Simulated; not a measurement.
# Thickness series of a Hf/Li2O/Hf junction, part 3 of 6

How fast does the current through Hf/Li2O/Hf fall with each added layer? Both electrodes are Hf hcp(0001); the barrier is Li2O fluorite(111) (whole trilayers). In the first transport cell, after relaxation, the nearest pair of electrode and barrier is Hf–Li at 3.46 Å, at a slant, at the lower face and Hf–Li at 3.69 Å, at a slant, at the upper one. All share a net of side 3.2 Å, which strains the lower electrode by +0.0 % and the barrier by -2.3 %, against typed lattice constants near PBE's. The first steps treat the bulk electrodes alone.

PBE DFT, plane waves, PAW files (the session's first sound run).

So far. Step 3 (Relaxation): The largest force component on a free atom ends at 0.013 eV/Å. At one or more of this run's solves the program warned of density in the dipole ramp over its bound, where dipole, forces and levels can be off.

### Step 4. T(E) of the junction

This step: PBE DFT, plane waves, PAW files; ballistic transmission by layer matching between semi-infinite leads.

System of this step: Hf/Li2O/Hf. The cell holds 31 atoms: 22 Hf, 6 Li and 3 O. Cell: a = 3.200 Å, b = 3.200 Å, c = 77.411 Å, α = 90.0°, β = 90.0°, γ = 120.0°. Regions: left electrode, 11 atoms (11 Hf); barrier, 9 atoms (6 Li and 3 O); right electrode, 11 atoms (11 Hf). Vacuum lies along c.

The relaxed core is set between ideal electrode layers (this cell holds 9 atomic planes between the electrodes; where that differs from the relaxed slab, whole periods were copied in or cut out without a new relaxation), which the solver continues as semi-infinite leads. A wide energy window on a coarse mesh (12×12) shows where the Fermi level lies against the barrier's bands; the projected density of states shows how far the metals' states reach in.

The input, input.yaml:

```yaml
crystal:
  lattice:
    - [3.2, 0.0, 0.0]
    - [-1.6, 2.7712812921, 0.0]
    - [0.0, 0.0, 77.4106077369]
  atoms:
    - { symbol: Hf, position: [0.33333333, 0.66666667, 0.0904268834] }
    - { symbol: Hf, position: [0.0, 0.0, 0.1232297468] }
    - { symbol: Hf, position: [0.33333333, 0.66666667, 0.1560326101] }
    - { symbol: Hf, position: [0.0, 0.0, 0.1888354735] }
    - { symbol: Hf, position: [0.33333333, 0.66666667, 0.2216383369] }
    - { symbol: Hf, position: [0.0, 0.0, 0.2544412003] }
    - { symbol: Hf, position: [0.33333333, 0.66666667, 0.2872440636] }
    - { symbol: Hf, position: [0.0, 0.0, 0.320046927] }
    - { symbol: Hf, position: [0.33333333, 0.66666667, 0.3528497904] }
    - { symbol: Hf, position: [0.0, 0.0, 0.3856526537] }
    - { symbol: Hf, position: [0.33333333, 0.66666667, 0.416401264] }
    - { symbol: Li, position: [0.66666667, 0.33333333, 0.4541631937] }
    - { symbol: O, position: [0.0, 0.0, 0.4630709367] }
    - { symbol: Li, position: [0.33333333, 0.66666667, 0.4717564335] }
    - { symbol: Li, position: [0.0, 0.0, 0.4895595319] }
    - { symbol: O, position: [0.33333333, 0.66666667, 0.4979925483] }
    - { symbol: Li, position: [0.66666667, 0.33333333, 0.5069346295] }
    - { symbol: Li, position: [0.33333333, 0.66666667, 0.5246848476] }
    - { symbol: O, position: [0.66666667, 0.33333333, 0.5329717646] }
    - { symbol: Li, position: [0.0, 0.0, 0.5423415828] }
    - { symbol: Hf, position: [0.33333333, 0.66666667, 0.5835838066] }
    - { symbol: Hf, position: [0.0, 0.0, 0.6143473463] }
    - { symbol: Hf, position: [0.33333333, 0.66666667, 0.6471502096] }
    - { symbol: Hf, position: [0.0, 0.0, 0.679953073] }
    - { symbol: Hf, position: [0.33333333, 0.66666667, 0.7127559364] }
    - { symbol: Hf, position: [0.0, 0.0, 0.7455587997] }
    - { symbol: Hf, position: [0.33333333, 0.66666667, 0.7783616631] }
    - { symbol: Hf, position: [0.0, 0.0, 0.8111645265] }
    - { symbol: Hf, position: [0.33333333, 0.66666667, 0.8439673899] }
    - { symbol: Hf, position: [0.0, 0.0, 0.8767702532] }
    - { symbol: Hf, position: [0.33333333, 0.66666667, 0.9095731166] }
kpoints:
  mp_grid: { grid: [12, 12, 1] }
scf:
  occupations: { method: fermi_dirac, width: 0.1 }
  max_iter: 150
hamiltonian:
  xc: pbe
output:
  transmission:
    kmesh: [12, 12]
    e_range: [-2.5, 2.5]
    de: 0.1
    leads: [[4, 6], [25, 27]]
  dos: { projected: true, e_range: [-6, 5], de: 0.05 }
  write_potential: true
  write_density: true
  volumetric_format: npy
  elf: true
```

Launch:

```
$ dft run input.yaml --threads 4 --pin off --max-ram 10240MiB --backend cpu --events-out ev --progress --plain --runs-dir out
```

Numbers of over 12 decimals in the logs are rounded to 6 here.

What it wrote:

```text
[...]
Crystal: 31 atoms, lattice volume = 686.485 Å³
Basis set: ecut = 420 eV, 13603 PW (Γ)
Bands: 365, of which v1, the nominal top of the filled ones, is band 304 counted from 1 (303 counted from 0)
Symmetry: 6 space group operations
[...]
k-points: 19 of 144 (time reversal used)
[...]
SCF iter   1: F=—  HF=-348806.249420 eV  |F-HF|=—  |Δ(HF+E_count)|=         —  Δρ=1.12e-2  dr2=1.11e2  ethr=1.77e-3  ⟨swp⟩=5.4  Hψ=21155  notcnv=0  defer=222
[...]
SCF iter  10: F=-348805.608569 eV  HF=-348805.608569 eV  |F-HF|=5.59e-8  |Δ(HF+E_count)|=   3.41e-8  Δρ=2.15e-6  dr2=9.48e-8  ethr=1.64e-11  ⟨swp⟩=11.3  Hψ=30331  notcnv=0
SCF 1 converged in 10 iterations: F = -348805.608569 eV  dr2 = 9.48e-8
[...]
transmission: 129 of 1273 steps passed
transmission: 257 of 1273 steps passed
[...]
transmission: 1273 of 1273 steps passed
WARN: The output density's exchange-correlation potential varies sharply where the density is thin. Do not read a vacuum level from v_tot or v_xc, or from such a field of the output density. On a cell that repeats whose density bears no net charge and no dipole along the vacuum's axis use v_es (v_loc + v_h of the components); under efield.dipole_correction with no amplitude use v_es + v_field, which holds any externa [...]
SCF converged after 10 iterations
Free energy (F): -348805.608569 eV
[...]
Internal energy: -348804.812519 eV  (E = F + TS)
E sigma→0 (E₀):  -348805.210544 eV
Entropy (-TS):   -0.796050 eV (-25.679 meV/atom)
Fermi energy:    13.977024 eV
[...]
--- Band table (eV; the first three rows and the last of 19) ---
  k-point 0: bands = [... 300 lower, 14.9641, 14.9641, 14.9669, 14.9669, 14.9822, 14.9822, 14.9824, 14.9824, ... 57 higher]
  k-point 1: bands = [... 300 lower, 14.6871, 14.6940, 14.6957, 14.6966, 14.7600, 14.7607, 14.7976, 14.8026, ... 57 higher]
  k-point 2: bands = [... 300 lower, 14.0908, 14.0927, 14.2386, 14.2545, 14.2964, 14.3024, 14.5504, 14.5511, ... 57 higher]
  k-point 18: bands = [... 300 lower, 12.9489, 12.9489, 13.8084, 13.8103, 13.8355, 13.8364, 13.8642, 13.8751, ... 57 higher]
--- Transmission ---
  basis      : 85 plane waves across, 67 finite elements along
  points     : 19, standing for a mesh of 12 x 12
  energies   : 51 from -2.500000 to 2.500000 eV about the Fermi level, 0.100000 eV apart; the leads are filled to 0.000000 eV, and channels, transmission and decay are at 0.000000 eV
  crystal 0  : Hf2, at the sites [4, 6], period 5.0786 Å, over 25.39 Å; its Hamiltonian steps by up to 87.4 meV: too much for a lead, lay more layers or, if its atoms are ordered, name the step of that order
    offset         : up to 0.0000 Å between an atom of the period and one for which it stands
    channels       : 7.083333e-1 a spin
    conductance    : none, the energies end too early or step too widely for 300 K: set another output.transmission.e_range or a lower de, or, where they end at an eighth of basis.ecutwfc, a higher one
    slowest decay  : 0.1011 /Å at (0.1667, 0.0833)
[...]
channels       : 6.666667e-1 a spin
[...]
slowest decay  : 0.1008 /Å at (0.1667, 0.0833)
  junction   : crystal 0 to crystal 1, 19.12 to 54.60 Å
    transmission   : 8.894451e-3 a spin
[...]
```

The job ended after 11 min (4 threads of Arm Neoverse V1, shared host; peak memory 7.7 GiB; 42 min of CPU time).

The column dr2 measures how far the density is from self-consistency, as an energy; F and HF (Harris–Foulkes) agree once it is small.

This step gave:

| Item | Value |
| --- | --- |
| free energy | -348805.6086 eV |
| Fermi energy | 13.98 eV |
| level to which the leads are filled | 0 eV from the Fermi level |
| transmission at the Fermi level (a spin, zone mean) | 0.008894 |
| channels of the lower lead | 0.7083 |
| channels of the upper lead | 0.6667 |
| potential step in the lower lead | 87.4 meV |
| potential step in the upper lead | 26.1 meV |

One spin. The transmission, zone mean by energy, zero at the Fermi level:

```csv
energy (eV),"transmission, zone mean"
-2.50,0.170
-2.30,0.308
-2.20,0.0393
-2.00,0.0772
-1.90,0.104
-1.80,0.0591
-1.60,0.0490
-1.50,0.0805
-1.40,0.168
-1.30,0.0714
-1.10,0.0785
-0.90,0.0715
-0.80,0.00760
-0.60,0.0118
-0.40,0.00548
-0.30,0.00262
-0.10,0.0157
0.00,0.00889
0.10,0.0121
0.30,0.00580
0.40,0.00286
0.60,0.00107
0.80,5.4e-4
0.90,2.8e-4
1.10,4.7e-4
1.30,7.5e-4
1.50,3.3e-4
1.60,5.2e-5
1.80,1.6e-5
2.00,3.6e-6
2.20,9.9e-6
2.30,1.4e-5
2.50,1.9e-4
```

One spin. Table of open channels, zone mean by energy, zero at the Fermi level:

```csv
energy (eV),lower lead,upper lead
-2.50,0.708,0.708
-2.40,0.708,0.708
-2.20,0.479,0.479
-2.10,0.562,0.562
-2.00,0.535,0.535
-1.80,0.451,0.451
-1.70,0.368,0.368
-1.60,0.576,0.576
-1.40,0.882,0.882
-1.30,1.02,1.02
-1.10,1.44,1.44
-1.00,1.48,1.48
-0.90,1.60,1.60
-0.70,1.17,1.17
-0.60,0.875,0.875
-0.50,0.333,0.333
-0.30,0.458,0.458
-0.20,0.708,0.708
-0.10,0.528,0.528
0.00,0.708,0.667
0.10,0.75,0.75
0.20,0.958,0.875
0.30,1.12,1.12
0.50,1.22,1.26
0.60,1.47,1.47
0.70,1.47,1.47
0.90,1.38,1.38
1.00,1.33,1.53
1.10,1.20,1.20
1.30,0.896,0.896
1.40,0.729,0.729
1.60,1.18,1.18
1.70,1.24,1.24
1.80,1.20,1.20
2.00,0.979,0.979
2.10,1.03,1.03
2.20,1.03,1.03
2.40,0.993,0.993
2.50,1.03,1.03
```

Transmission over k1 and k2. At 0.0000 eV from the Fermi level; zeros and values more than six decades under the largest are shown at that floor.

log10 of the mean of each cell; the least values stand at a floor. Values, 12 rows by 12 columns:
```
-6.3 -6.3 -6.3 -6.3 -6.3 -6.3 -6.3 -6.3 -5.2 -4.5 -4.5 -5.2
-4.7 -6.3 -6.3 -6.3 -6.3 -6.3 -6.3 -6.3 -4.7 -4.5 -4.5 -4.5
-5.1 -6.3 -6.3 -6.3 -6.3 -6.3 -6.3 -6.3 -6.3 -5.1 -4.5 -4.5
-4.7 -6.3 -6.3 -6.3 -1.9 -2.4 -1.9 -6.3 -6.3 -6.3 -4.7 -5.2
-6.3 -6.3 -6.3 -6.3 -2.4 -1.0 -1.0 -2.4 -6.3 -6.3 -6.3 -6.3
-6.3 -6.3 -6.3 -6.3 -1.9 -1.0 -0.3 -1.0 -1.9 -6.3 -6.3 -6.3
-6.3 -6.3 -6.3 -6.3 -6.3 -2.4 -1.0 -1.0 -2.4 -6.3 -6.3 -6.3
-4.7 -5.2 -4.7 -6.3 -6.3 -6.3 -1.9 -2.4 -1.9 -6.3 -6.3 -6.3
-5.1 -4.5 -4.5 -5.1 -6.3 -6.3 -6.3 -6.3 -6.3 -6.3 -6.3 -6.3
-4.7 -4.5 -4.5 -4.5 -4.7 -6.3 -6.3 -6.3 -6.3 -6.3 -6.3 -6.3
-6.3 -5.2 -4.5 -4.5 -5.2 -6.3 -6.3 -6.3 -6.3 -6.3 -6.3 -6.3
-6.3 -6.3 -4.7 -5.1 -4.7 -6.3 -6.3 -6.3 -4.7 -5.1 -4.7 -6.3
```
Columns: k1 (b1) from -0.5 to 0.417; rows upwards: k2 (b2) from -0.5 to 0.417.

Open channels of the lower lead over k1 and k2. At 0.0000 eV from the Fermi level.

Ten even steps from '_' (0.00) to '@' (2.00):
```
________________@@@@@@@@
@@______________@@@@@@@@
@@________________@@@@@@
@@______++++++______@@@@
________++@@@@++________
________++@@@@@@++______
__________++@@@@++______
@@@@@@______++++++______
@@@@@@@@________________
@@@@@@@@@@______________
__@@@@@@@@______________
____@@@@@@______@@@@@@__
```
Columns: k1 (b1) from -0.5 to 0.417; rows upwards: k2 (b2) from -0.5 to 0.417.

Projected DOS an atom over height of the atomic layer and energy from the Fermi level. Layers: Hf Hf Hf Hf Hf Hf Hf Hf Hf Hf Hf Li O Li Li O Li Li O Li Hf Hf Hf Hf Hf Hf Hf Hf Hf Hf Hf; projections on atoms miss part of the total, and the computed bands can run out at the top of the range; a column is the mean of 2 neighbouring layers, the last of those left over.

Ten even steps from '0' (0.00 states/eV) to '9' (1.85 states/eV), each cell a mean:
```
2333210000233332
2222110000222222
4223210000333335
5333320000433336
5333430000533336
5333420000433346
5666620000566665
6777850000977776
8888740000788879
7666540000666659
6333340000633349
6777720002577776
7666635608766667
2444429708344432
4444426606444443
3333424403433343
3433412301333332
2222210000222221
1111100000111111
1111100000111111
0000000000000000
0000000000000000
```
Columns: height of the atomic layer (Å) from 8.27 to 70.4 (not evenly spaced); rows upwards: energy from the Fermi level (eV) from -6 to 5.

Electrostatic potential energy in the ca plane at fractional y = 0.667, with atoms of Hf and Li and O within 0.2 Å of it. With pseudopotentials it is smooth inside the atoms' cores, unlike the true potential.

Ten even steps from '0' (-26 eV) to '9' (17 eV), each cell a mean:
```
89998889987556899888999999999999999999999999
89998899987556899988999999999999999999999999
89876678988777898766789999999999999999999999
98741026899889986201479999999867999668998779
98510004799999973000158999998424895003995237
98500003799999973000158999998413895003995226
98730025899889985100378999999767999548998668
89875568988777888655789999999999999999999999
```
Columns run along c (16.0 Å, from fractional 0.33 to 0.54 of the cell; values clipped at the 3rd and 97th percentile), rows up along a (3.2 Å). Atoms in or near the plane, at fractional coordinates: Hf at (0.35, 0.33), Hf at (0.42, 0.33), Li at (0.47, 0.33), O at (0.50, 0.33), Li at (0.52, 0.33).

ELF in the ca plane at fractional y = 0.667, with atoms of Hf and Li and O within 0.2 Å of it. It is the smooth field of the valence electrons, not physical close to the nuclei.

Values, 5 rows by 16 columns, each cell a mean:
```
0.29 0.29 0.34 0.24 0.30 0.28 0.30 0.32 0.24 0.21 0.65 0.25 0.06 0.09 0.11 0.63
0.26 0.25 0.24 0.24 0.20 0.26 0.26 0.23 0.19 0.19 0.48 0.14 0.32 0.42 0.11 0.42
0.35 0.67 0.53 0.39 0.48 0.37 0.70 0.50 0.09 0.08 0.18 0.28 0.70 0.74 0.27 0.33
0.38 0.75 0.62 0.45 0.63 0.42 0.77 0.59 0.08 0.06 0.27 0.45 0.70 0.69 0.36 0.53
0.26 0.36 0.29 0.27 0.23 0.28 0.39 0.27 0.14 0.17 0.31 0.09 0.52 0.65 0.13 0.23
```
Columns run along c (16.0 Å, from fractional 0.33 to 0.54 of the cell), rows up along a (3.2 Å). Atoms in or near the plane, at fractional coordinates: Hf at (0.35, 0.33), Hf at (0.42, 0.33), Li at (0.47, 0.33), O at (0.50, 0.33), Li at (0.52, 0.33).

Valence density in the ca plane at fractional y = 0.667, with atoms of Hf and Li and O within 0.2 Å of it. It is the smooth field of the valence electrons, not physical close to the nuclei.

Ten steps, logarithmic in the rise over the least value, from '0' (0 e/Å³) to '9' (27 e/Å³), each cell a mean:
```
11100000000000111100000000111111232100011100
11100000000000112100000000111111232100011100
11100001110000011000000001221111121100122210
00110013432001110000000025664211111111366531
02562125663115640000000147997311111112589852
02663135663115640000000147997311111112599852
00220023442101210000000025774211111111367631
11000001111000011000000012331111111101123211
```
Columns run along c (16.0 Å, from fractional 0.46 to 0.67 of the cell), rows up along a (3.2 Å). Atoms in or near the plane, at fractional coordinates: Li at (0.47, 0.33), O at (0.50, 0.33), Li at (0.52, 0.33), Hf at (0.58, 0.33), Hf at (0.65, 0.33).

At the Fermi level the transmission is 0.0089, as a zone mean for one spin on this coarse mesh. At the Fermi level the layers of this cell's barrier hold from 0.0024 to 0.17 states an eV and atom. In the worse lead the potential repeats within 87 meV, which the program flags as too much for a lead, so G carries that doubt.

(Continued in part 4 of 6.)

[Logs are printed without paths, hosts, clocks, repeated set-up lines and the standing remarks that a program may print on its own settings, such as how far it seeks lower states.]

[Hosts, paths, dates, database ids (printed as entryN), source tags and the programs' standing remarks are cut or masked in the printed files.]
